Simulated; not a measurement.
## (7,7) carbon nanotube (84 atoms): a reference run and its variants

The cell holds 84 atoms: 84 C. Its edges and angles: a = 18.388 Å, b = 18.467 Å, c = 7.281 Å, α = 90.0°, β = 90.0°, γ = 90.0°. It derives from C (graphene). Graphene sheet (a = 2.46 Å) rolled into a (7,7) tube of diameter 9.49 Å, 3 periods, 9 Å of vacuum; minimised with a classical potential (one cell length free). Vacuum lies along a and b. The structure repeats along c.

Geometry: as built.

Reference run: Kohn-Sham DFT, PBE+D3(BJ), PAW (set soft_2), plane waves, cutoff 420 eV, k-mesh 1×1×2, gaussian smearing of 0.025 eV.

```
r.m.s. force component : 0.249 eV/Å
SCF cycles             : 8
time                   : 4.6 min on 4 threads of Arm Neoverse V2, shared host
```

Variants, in no order:
A. Γ point alone
B. cutoff 350 eV
C. cutoff 250 eV
D. dispersion D4

Q: Order the variants from the smallest to the largest r.m.s. change of the forces.

B, D, A, C.

```tsv
variant	Δ force, r.m.s. (meV/Å)	share of r.m.s. force (%)
B. cutoff 350 eV	1.92	0.772
D. dispersion D4	17.5	7.03
A. Γ point alone	28.0	11.3
C. cutoff 250 eV	108	43.4
```

[Logs are printed without paths, hosts, clocks, repeated set-up lines and the standing remarks that a program may print on its own settings, such as how far it seeks lower states.]

[Hosts, paths, dates, database ids (printed as entryN), source tags and the programs' standing remarks are cut or masked in the printed files.]
